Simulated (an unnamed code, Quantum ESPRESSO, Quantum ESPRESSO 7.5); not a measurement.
# Mo2NOS MXene, 1 layer: response to a perpendicular field

Aim: how Mo2NOS MXene, 1 layer screens a field along its normal, and what the field does to its bands.

Method: plane-wave DFT, LDA, GBRV ultrasoft pseudopotentials (geometry and cross-check by the unnamed code with PAW datasets; geometry under PBE), in Quantum ESPRESSO 7.5.

**1. Set-up**

The cell holds 5 atoms: 1 S, 2 Mo, 1 N and 1 O. Cell: a = 2.953 Å, b = 2.953 Å, c = 22.201 Å, α = 90.0°, β = 90.0°, γ = 120.0°. It derives from Mo2NOS. Vacuum lies along c.

Structure file:

```cif
data_structure
_symmetry_space_group_name_H-M 'P 1'
_symmetry_Int_Tables_number 1
_cell_length_a 2.9532
_cell_length_b 2.9532
_cell_length_c 22.2012
_cell_angle_alpha 90.000
_cell_angle_beta 90.000
_cell_angle_gamma 120.000
_cell_volume 167.69
loop_
_atom_site_label
_atom_site_type_symbol
_atom_site_fract_x
_atom_site_fract_y
_atom_site_fract_z
_atom_site_occupancy
S1 S 0.33333 0.66667 0.38286 1
Mo2 Mo 0.66667 0.33333 0.46123 1
N3 N 0.00000 0.00000 0.51371 1
Mo4 Mo 0.33333 0.66667 0.56620 1
O5 O 0.66667 0.33333 0.61714 1
```

This run has no spin polarisation although its electron count is odd. A spin-polarised state was not tried and may lie lower.

**2. Geometry from the unnamed code**

A relaxation in the unnamed code fixes the structure of this slab for the runs on it.

The input, input.yaml:

```yaml
crystal:
  lattice:
    - [2.953236, 0.0, 0.0]
    - [-1.476618, 2.5575773994, 0.0]
    - [0.0, 0.0, 22.2012251646]
  atoms:
    - { symbol: S, position: [0.3333333333, 0.6666666667, 0.3828617537] }
    - { symbol: Mo, position: [0.6666666667, 0.3333333333, 0.4612266818] }
    - { symbol: "N", position: [0.0, 0.0, 0.5137133458] }
    - { symbol: Mo, position: [0.3333333333, 0.6666666667, 0.5662000097] }
    - { symbol: O, position: [0.6666666667, 0.3333333333, 0.6171382463] }
kpoints:
  mp_grid: { grid: [12, 12, 1] }
hamiltonian:
  xc: pbe
scf:
  occupations: { method: fermi_dirac, width: 0.05 }
  convergence: { dr2_threshold: 1.0e-08 }
efield:
  axis: 3
  dipole_correction: true
  ramp_position: 0.97
  ramp_width: 0.04
relax:
  f_tol: 0.01
  cell: { fix: [c, alpha, beta] }
output:
  write_potential: true
  write_density: true
  volumetric_format: npy
```

Started as:

```sh
dft run input.yaml --threads 4 --pin off --max-ram 8192MiB --backend cpu --events-out ev --progress --plain --runs-dir out
```

Numbers of over 12 decimals in the logs are rounded to 6 here.

Log:

```text
Warning: relax.cell: scf.convergence.dr2_threshold = 1e-8 eV is looser than the 5e-10 eV advised for a relaxation that steers and ends on the stress (1e-10 eV for each atom of the cell: 5). What an SCF threshold leaves in a stress goes as its square root, and in the free energy as the threshold itself, and one threshold admits the most on a small cell: [figures from the program's tests cut] Set scf.convergence.dr2_threshold to 5e-10 eV or tighter. The threshold is an SCF's pass mark: one that does not reach it within its budget of iterations ends unconverged, or closes short of it on a stop that the run arms, and scf.convergence.dr2_threshold's page says what that costs each kind of run
Engine: dft, aarch64-unknown-linux-gnu
Pseudopotentials: kind: paw
Pseudopotential: S, paw, valence charge 6, recommended cutoff 420 eV (normal), S.paw
Pseudopotential: Mo, paw, valence charge 14, recommended cutoff 420 eV (normal), Mo.paw
Pseudopotential: N, paw, valence charge 5, recommended cutoff 420 eV (normal), N.paw
Pseudopotential: O, paw, valence charge 6, recommended cutoff 420 eV (normal), O.paw
Functional definition: PBE
  parameter kappa = 0.804
  parameter beta = 0.066725
  exchange = pbe_x(kappa = kappa, mu = beta*pi^2/3)
  correlation = pbe_c(beta = beta)
Crystal: 5 atoms, lattice volume = 167.689 Å³
Basis set: ecut = 420 eV, 3219 PW (Γ), exchange–correlation on 40×40×300 points (8 copies of the dense FFT grid, shifted against one another)
Bands: 28, of which v1, the nominal top of the filled ones, is band 23 counted from 1 (22 counted from 0)
Symmetry: 6 space group operations
Space group: P3m1 (ITA 156), of the structure as read, at distance tolerance 5.5e-5 Å
k-points: 19 of 144 (time reversal used)
Non-local potential: S, projectors of the file, l = 0: 2, l = 1: 2, l = 2: 2
Non-local potential: Mo, projectors of the file, l = 0: 3, l = 1: 2, l = 2: 2, l = 3: 1
Non-local potential: N, projectors of the file, l = 0: 2, l = 1: 2, l = 2: 1
Non-local potential: O, projectors of the file, l = 0: 2, l = 1: 2, l = 2: 1
PAW form: soft (Blöchl's): semilocal exchange-correlation on the pseudo side does not see the compensation charge
PAW one-centre angular grid: S, 110 points (default); XC on 64 Gauss nodes
PAW one-centre angular grid: Mo, 590 points (default); XC on 64 Gauss nodes
PAW one-centre angular grid: N, 110 points (default); XC on 64 Gauss nodes
PAW one-centre angular grid: O, 110 points (default); XC on 64 Gauss nodes
Initial density: superposition of atomic densities (neutral atoms: chi_scale 0, normalization atom), corrected by the library's trained network
Initial wavefunctions: pseudopotential atomic-orbital guess
Functional: x = pbe(κ = 0.804, μ = 0.219515), c = pbe(β = 0.066725)
SCF iter   1: F=—  HF=-11765.754038 eV  |F-HF|=—  |Δ(HF+E_count)|=         —  Δρ=8.29e-3  dr2=1.51e0  ethr=1.77e-3  p=-0.060 e·Å  D=-6.49e-2 V/Å  ΔV_dip=1.44 eV  dr2_dipole=4.21e-1  V_vac-E_F(+/−)=6.17/4.73 eV  ⟨swp⟩=11.2  Hψ=3489  notcnv=0
efield: sawtooth ramp at fractional position 0.9700 (set: `efield.ramp_position`, or a place that a band, a saddle search or an elastic batch's reference lends), width 0.0400; the density the first Hamiltonian is built on has a dipole p = -0.060 e·Å; the dipole correction subtracts the counter field D = -6.49e-2 V/Å, which shifts the + side's vacuum level by +1.44 eV against the − side's; the planar-averaged density in the ramp window peaks in size at 2.2e-5 e/Å³
preconditioner: auto → LDOS  [metal: Δε(μ)=0.052 eV  Ē_g=8.985 eV  σ=0.050 eV  W_gap=0.24  n_scr=14 (ndim 8)  ℏωp=15.4 eV  f_vac=0.633  D(μ)=4.00/eV (n_scr^D=14)  β→1.0]
SCF iter   2: F=—  HF=-11765.711642 eV  |F-HF|=—  |Δ(HF+E_count)|=   4.24e-2  Δρ=4.46e-3  dr2=1.08e-1  ethr=1.77e-3  p=-0.042 e·Å  D=-4.53e-2 V/Å  ΔV_dip=1.01 eV  dr2_dipole=8.72e-3  V_vac-E_F(+/−)=6.09/5.09 eV  ⟨swp⟩=2.0  Hψ=762  notcnv=0
SCF iter   3: F=—  HF=-11765.703967 eV  |F-HF|=—  |Δ(HF+E_count)|=   7.67e-3  Δρ=1.56e-3  dr2=3.40e-2  ethr=2.41e-4  p=-0.053 e·Å  D=-5.68e-2 V/Å  ΔV_dip=1.26 eV  dr2_dipole=1.00e-2  V_vac-E_F(+/−)=6.05/4.79 eV  ⟨swp⟩=2.8  Hψ=764  notcnv=0
SCF iter   4: F=—  HF=-11765.703149 eV  |F-HF|=—  |Δ(HF+E_count)|=   8.18e-4  Δρ=6.58e-4  dr2=4.97e-3  ethr=7.56e-5  p=-0.048 e·Å  D=-5.18e-2 V/Å  ΔV_dip=1.15 eV  dr2_dipole=1.06e-3  V_vac-E_F(+/−)=6.04/4.89 eV  ⟨swp⟩=1.5  Hψ=543  notcnv=0
SCF iter   5: F=—  HF=-11765.703116 eV  |F-HF|=—  |Δ(HF+E_count)|=   3.30e-5  Δρ=2.30e-4  dr2=5.03e-4  ethr=1.11e-5  p=-0.048 e·Å  D=-5.19e-2 V/Å  ΔV_dip=1.15 eV  dr2_dipole=7.61e-5  V_vac-E_F(+/−)=6.04/4.89 eV  ⟨swp⟩=1.0  Hψ=540  notcnv=0
SCF iter   6: F=—  HF=-11765.703149 eV  |F-HF|=—  |Δ(HF+E_count)|=   3.32e-5  Δρ=4.81e-5  dr2=4.89e-6  ethr=1.12e-6  p=-0.048 e·Å  D=-5.22e-2 V/Å  ΔV_dip=1.16 eV  dr2_dipole=1.47e-8  V_vac-E_F(+/−)=6.04/4.89 eV  ⟨swp⟩=2.0  Hψ=711  notcnv=0
SCF iter   7: F=—  HF=-11765.703144 eV  |F-HF|=—  |Δ(HF+E_count)|=   4.75e-6  Δρ=1.89e-5  dr2=1.13e-6  ethr=1.09e-8  p=-0.048 e·Å  D=-5.21e-2 V/Å  ΔV_dip=1.16 eV  dr2_dipole=4.85e-8  V_vac-E_F(+/−)=6.04/4.89 eV  ⟨swp⟩=3.0  Hψ=1203  notcnv=0
SCF iter   8: F=—  HF=-11765.703145 eV  |F-HF|=—  |Δ(HF+E_count)|=   3.63e-7  Δρ=5.47e-6  dr2=2.41e-7  ethr=2.52e-9  p=-0.048 e·Å  D=-5.22e-2 V/Å  ΔV_dip=1.16 eV  dr2_dipole=3.45e-8  V_vac-E_F(+/−)=6.04/4.89 eV  ⟨swp⟩=2.6  Hψ=949  notcnv=0
SCF iter   9: F=—  HF=-11765.703145 eV  |F-HF|=—  |Δ(HF+E_count)|=   4.80e-8  Δρ=3.23e-6  dr2=2.59e-8  ethr=5.35e-10  p=-0.048 e·Å  D=-5.22e-2 V/Å  ΔV_dip=1.16 eV  dr2_dipole=3.57e-10  V_vac-E_F(+/−)=6.04/4.89 eV  ⟨swp⟩=2.6  Hψ=1024  notcnv=0
SCF iter  10: F=-11765.703145 eV  HF=-11765.703145 eV  |F-HF|=8.04e-9  |Δ(HF+E_count)|=   3.82e-8  Δρ=5.93e-7  dr2=1.00e-9  ethr=2.22e-11  p=-0.048 e·Å  D=-5.22e-2 V/Å  ΔV_dip=1.16 eV  dr2_dipole=4.59e-11  V_vac-E_F(+/−)=6.04/4.89 eV  ⟨swp⟩=11.5  Hψ=4429  notcnv=0
SCF 1 converged in 10 iterations: F = -11765.703145 eV  dr2 = 1.00e-9
  greatest PAW one-centre occupation: 0.998 electrons in one spin orbital (limit 2), on the Mo atom at site 3 (counted from 0), in its partial waves of l = 0
relax step   1: F+E_penalty+E_count = -11765.70314470 eV  Δ(F+E_penalty+E_count) = +0.000e0 eV  max|allowed force component| = 3.469e0 eV/Å  Δτ_max = 0.0000 Å  P = +8.058 GPa  Ω = 167.689 Å³  fix = [c, alpha, beta]  reactions: c +5.744 GPa  (10 SCF iters, accepted)
Crystal: 5 atoms, lattice volume = 182.107 Å³
[...]
relax step   7: F+E_penalty+E_count = -11766.41787394 eV  Δ(F+E_penalty+E_count) = -1.242e-2 eV  max|allowed force component| = 2.522e-1 eV/Å  Δτ_max = 0.0518 Å  P = +0.079 GPa  Ω = 171.373 Å³  energy of the carried Pulay correction = -2.979e-3 eV  fix = [c, alpha, beta]  reactions: c +0.181 GPa  (8 SCF iters, accepted)
relax step   8: F+E_penalty+E_count = -11766.42037519 eV  Δ(F+E_penalty+E_count) = -2.501e-3 eV  max|allowed force component| = 2.193e-1 eV/Å  Δτ_max = 0.0285 Å  P = +0.355 GPa  Ω = 170.050 Å³  energy of the carried Pulay correction = -1.917e-3 eV  fix = [c, alpha, beta]  reactions: c +0.337 GPa  (7 SCF iters, accepted)
relax step   9: F+E_penalty+E_count = -11766.42198468 eV  Δ(F+E_penalty+E_count) = -1.609e-3 eV  max|allowed force component| = 1.819e-2 eV/Å  Δτ_max = 0.0105 Å  P = -0.106 GPa  Ω = 171.008 Å³  energy of the carried Pulay correction = -2.687e-3 eV  fix = [c, alpha, beta]  reactions: c -0.070 GPa  (8 SCF iters, accepted)
relax step  10: F+E_penalty+E_count = -11766.42235678 eV  Δ(F+E_penalty+E_count) = -3.721e-4 eV  max|allowed force component| = 1.343e-2 eV/Å  Δτ_max = 0.0020 Å  P = +0.018 GPa  Ω = 170.657 Å³  energy of the carried Pulay correction = -2.406e-3 eV  fix = [c, alpha, beta]  reactions: c -0.001 GPa  (6 SCF iters, accepted)
relax step  11: F+E_penalty+E_count = -11766.42232834 eV  Δ(F+E_penalty+E_count) = +2.845e-5 eV  max|allowed force component| = 1.586e-3 eV/Å  Δτ_max = 0.0005 Å  P = -0.006 GPa  Ω = 170.704 Å³  energy of the carried Pulay correction = -2.443e-3 eV  fix = [c, alpha, beta]  reactions: c -0.017 GPa  (5 SCF iters, accepted)
Initial wavefunctions: pseudopotential atomic-orbital guess (no wavefunctions were taken with the density)
iter 1 solved again at ethr=3.89e-7 eV; its pass at ethr=3.10e-3 eV (dr2=1.75e-4 eV) is discarded
SCF iter   1: F=—  HF=-11766.424640 eV  |F-HF|=—  |Δ(HF+E_count)|=         —  Δρ=9.68e-5  dr2=1.78e-6  ethr=3.89e-7  p=-0.048 e·Å  D=-5.13e-2 V/Å  ΔV_dip=1.14 eV  dr2_dipole=3.28e-8  V_vac-E_F(+/−)=6.24/5.10 eV  ⟨swp⟩=4.3  Hψ=4911  notcnv=0
efield: sawtooth ramp at fractional position 0.9700 (set: `efield.ramp_position`, or a place that a band, a saddle search or an elastic batch's reference lends), width 0.0400; the density the first Hamiltonian is built on has a dipole p = -0.048 e·Å; the dipole correction subtracts the counter field D = -5.13e-2 V/Å, which shifts the + side's vacuum level by +1.14 eV against the − side's; the planar-averaged density in the ramp window peaks in size at 4.2e-6 e/Å³
preconditioner: auto → LDOS  [metal: Δε(μ)=0.028 eV  Ē_g=8.447 eV  σ=0.050 eV  W_gap=0.14  n_scr=14 (ndim 8)  ℏωp=15.3 eV  f_vac=0.619  D(μ)=3.40/eV (n_scr^D=12)  β→1.0]
SCF iter   2: F=—  HF=-11766.425131 eV  |F-HF|=—  |Δ(HF+E_count)|=   4.91e-4  Δρ=2.61e-5  dr2=7.96e-7  ethr=3.95e-9  p=-0.048 e·Å  D=-5.13e-2 V/Å  ΔV_dip=1.14 eV  dr2_dipole=1.20e-8  V_vac-E_F(+/−)=6.24/5.10 eV  ⟨swp⟩=3.0  Hψ=1212  notcnv=0
SCF iter   3: F=—  HF=-11766.425129 eV  |F-HF|=—  |Δ(HF+E_count)|=   2.22e-6  Δρ=4.44e-6  dr2=2.37e-8  ethr=1.77e-9  p=-0.048 e·Å  D=-5.13e-2 V/Å  ΔV_dip=1.14 eV  dr2_dipole=2.81e-9  V_vac-E_F(+/−)=6.24/5.10 eV  ⟨swp⟩=2.0  Hψ=802  notcnv=0
SCF iter   4: F=-11766.425131 eV  HF=-11766.425131 eV  |F-HF|=1.26e-7  |Δ(HF+E_count)|=   2.20e-6  Δρ=1.84e-6  dr2=6.31e-9  ethr=2.22e-11  p=-0.048 e·Å  D=-5.13e-2 V/Å  ΔV_dip=1.14 eV  dr2_dipole=5.62e-10  V_vac-E_F(+/−)=6.24/5.10 eV  ⟨swp⟩=14.2  Hψ=4698  notcnv=0
SCF 12 converged in 4 iterations: F = -11766.425131 eV  dr2 = 6.31e-9
relax step  12: F+E_penalty+E_count = -11766.42513143 eV  Δ(F+E_penalty+E_count) = -2.803e-3 eV  max|allowed force component| = 1.451e-3 eV/Å  Δτ_max = 0.0000 Å  P = +0.021 GPa  Ω = 170.704 Å³  fix = [c, alpha, beta]  reactions: c -0.001 GPa  stress off target by 3.21e-2 GPa on what of the cell is left free  SCF on the basis re-selected at this cell (its energy is not comparable with the rows above)  (4 SCF iters)
basis re-selected at this cell: Δ(F+E_penalty+E_count) = -2.803e-3 eV, ΔP = +0.027 GPa vs the last step (what re-selecting the basis moved, of the pressure what is left beyond the Pulay correction that the steps carried, after the strain that the cell walked since its last selection, with what the two solves' SCF thresholds leave and, on support functions, any second-order correction that the steps lacked; it is no m [...]
WARN: The output density's exchange-correlation potential varies sharply where the density is thin. Do not read a vacuum level from v_tot or v_xc, or from such a field of the output density. On a cell that repeats whose density bears no net charge and no dipole along the vacuum's axis use v_es (v_loc + v_h of the components); under efield.dipole_correction with no amplitude use v_es + v_field, which holds any externa [...]
SCF converged after 4 iterations
Free energy (F): -11766.425131 eV
Harris-Foulkes:  -11766.425131 eV  (|F-HF|=1.26e-7)
Internal energy: -11766.398350 eV  (E = F + TS)
E sigma→0 (E₀):  -11766.411741 eV
Entropy (-TS):   -0.026781 eV (-5.356 meV/atom)
Fermi energy:    1.912105 eV
Dipole field:    D = -0.051279 V/Å  (p = -0.048375 e·Å, saw-weighted, corrected)
Work function:   Φ+ = 6.2382 eV   Φ− = 5.0997 eV
Levels:          The Fermi level and band energies are counted from a zero that moves with the ramp; work functions are not
--- Per-component energies (eV) ---
  E_band       = -789.892496
  E_kinetic    = 1295.202775
  E_local      = -46849.536427  (includes V_loc(G=0)·N_el)
  E_nonlocal   = 406.913037
  E_hartree    = 22709.204201
  E_xc         = -597.875356
  E_vxc        = -716.031294  (∫ρ·V_xc dr)
  E_paw        = -7286.922031  (= ΣΔE_a)
  E_vpaw       = -345.851330  (= ΣTr[D̂ρ^β])
  E_aug_tail   = 0.002596  (compensation charges beyond the density's cutoff)
  E_efield     = 0.001240  (sawtooth field / dipole correction)
  E_vefield    = 0.997146  (∫n·V_field dr)
  E_ewald      = 18556.611615
  E_smearing   = -0.026781  (= −TS)
  E_closure    = -0.000000  (closes the sum)
  Σ components = -11766.425131   (vs F -11766.425131, Δ=0.00e0)
--- Forces (eV/Å), atoms counted from 1 ---
  atom   1  S     -0.00000000    -0.00000000    -0.00063312
  atom   2  Mo     0.00000000     0.00000000     0.00144854
  atom   3  N      0.00000000    -0.00000000    -0.00024525
  atom   4  Mo    -0.00000000    -0.00000000    -0.00047938
  atom   5  O     -0.00000000    -0.00000000    -0.00010491
  max |Σ_I F_I| component: 1.41e-5 eV/Å
--- Stress (GPa, compression-positive) ---
        0.032073       0.000000      -0.000000
        0.000000       0.032073       0.000000
       -0.000000       0.000000      -0.001172
  P = ⅓ Tr σ = 0.0210 GPa (0.210 kbar)
--- Band table (eV; the first three rows and the last of 19) ---
  k-point 0: bands = [... 19 lower, 0.3202, 0.3202, 0.9916, 0.9916, 1.7568, 1.7568, 2.4548, 4.3781, ... 1 higher]
  k-point 1: bands = [... 19 lower, 0.0104, 0.3119, 1.2462, 1.3737, 1.6933, 1.8064, 2.5241, 4.1679, ... 1 higher]
  k-point 2: bands = [... 19 lower, -0.2096, 0.1746, 1.3387, 1.5259, 1.7693, 2.3466, 2.7445, 4.0875, ... 1 higher]
  k-point 18: bands = [... 19 lower, -2.0371, 1.5156, 2.0625, 2.3237, 2.7727, 2.7900, 3.2446, 4.6032, ... 1 higher]
--- Relaxed structure (11 steps of the walk, 11 accepted, 1 SCFs on fresh bases) ---
  F+E_penalty+E_count = -11766.42513143 eV   max|allowed force component| = 1.451e-3 eV/Å   (the final SCF, on the basis selected at the relaxed cell)
  cell:  # Å, volume = 170.7040 Å³
    - [2.979669, 9.78230410510673e-19, 0]
    - [-1.489835, 2.580469, 0]
    - [0, 0, 22.2012251646]
  atoms:
    - { symbol: S, position: [0.333333, 0.666667, 0.376056] }
    - { symbol: Mo, position: [0.666667, 0.333333, 0.449936] }
    - { symbol: N, position: [1.7054985852845558e-18, 0, 0.515757] }
    - { symbol: Mo, position: [0.333333, 0.666667, 0.574139] }
    - { symbol: O, position: [0.666667, 0.333333, 0.625252] }
```

Elapsed: 60 s, on 4 threads of Arm Neoverse N1, shared host; peak memory 0.48 GiB.

The steps of the relaxation:

| step | energy less that of the first step (eV) | largest force component (eV/Å) | pressure (GPa) | volume (Å³) |
| --- | --- | --- | --- | --- |
| 1 | 0.0000 | 3.4691 | 8.06 | 167.69 |
| 2 | -0.5693 | 0.9133 | -0.09 | 182.11 |
| 3 | -0.6066 | 0.6979 | -0.13 | 181.04 |
| 4 | -0.6394 | 1.5678 | 1.12 | 171.90 |
| 5 | -0.6935 | 0.3258 | -0.05 | 175.47 |
| 6 | -0.7023 | 0.2527 | 0.05 | 174.07 |
| 7 | -0.7147 | 0.2522 | 0.08 | 171.37 |
| 8 | -0.7172 | 0.2193 | 0.35 | 170.05 |
| 9 | -0.7188 | 0.0182 | -0.11 | 171.01 |
| 10 | -0.7192 | 0.0134 | 0.02 | 170.66 |
| 11 | -0.7192 | 0.0016 | -0.01 | 170.70 |
| 12* | -0.7220 | 0.0015 | 0.02 | 170.70 |

Relaxation steps marked * repeat the geometry before them on a plane-wave basis chosen anew for their cell, so energy and pressure can jump there.

| cell as run | before | after | change |
| --- | --- | --- | --- |
| a (Å) | 2.953 | 2.980 | +0.9 % |
| b (Å) | 2.953 | 2.980 | +0.9 % |

The atoms that moved most (Å, along periodic axes as changes of fractional coordinates times the final cell, across vacuum about the mean position):

| atom | dx | dy | dz | length |
| --- | --- | --- | --- | --- |
| Mo2 | 0.000 | 0.000 | -0.251 | 0.251 |
| O5 | 0.000 | 0.000 | 0.180 | 0.180 |
| Mo4 | 0.000 | 0.000 | 0.176 | 0.176 |
| S1 | 0.000 | 0.000 | -0.151 | 0.151 |
| N3 | 0.000 | 0.000 | 0.045 | 0.045 |

The relaxed structure:

```xyz
5
Lattice="2.9797 0.0000 0.0000 -1.4898 2.5805 0.0000 0.0000 0.0000 22.2012" Properties=species:S:1:pos:R:3
S     0.0000    1.7203    8.3489
Mo    1.4898    0.8602    9.9891
N     0.0000    0.0000   11.4504
Mo    0.0000    1.7203   12.7466
O     1.4898    0.8602   13.8814
```

Numbers from this step:

```
free energy                     : -11766.4251 eV
energy at zero smearing         : -11766.4117 eV
smearing term TS                : 0.02678 eV
Fermi energy                    : 1.912 eV
symmetry operations             : 6
work function of the upper face : 6.238 eV
work function of the lower face : 5.100 eV
dipole along the normal         : -0.04838 e·Å
```

(Continued in part 2 of 6.)

[Logs are printed without paths, hosts, clocks, repeated set-up lines and the standing remarks that a program may print on its own settings, such as how far it seeks lower states.]

[Hosts, paths, dates, database ids (printed as entryN), source tags and the programs' standing remarks are cut or masked in the printed files.]

[Maps of the electrostatic potential energy from the unnamed code leave out the sawtooth potential of an applied field or a dipole correction, so their vacuum need not be flat; planar profiles and work functions include it.]
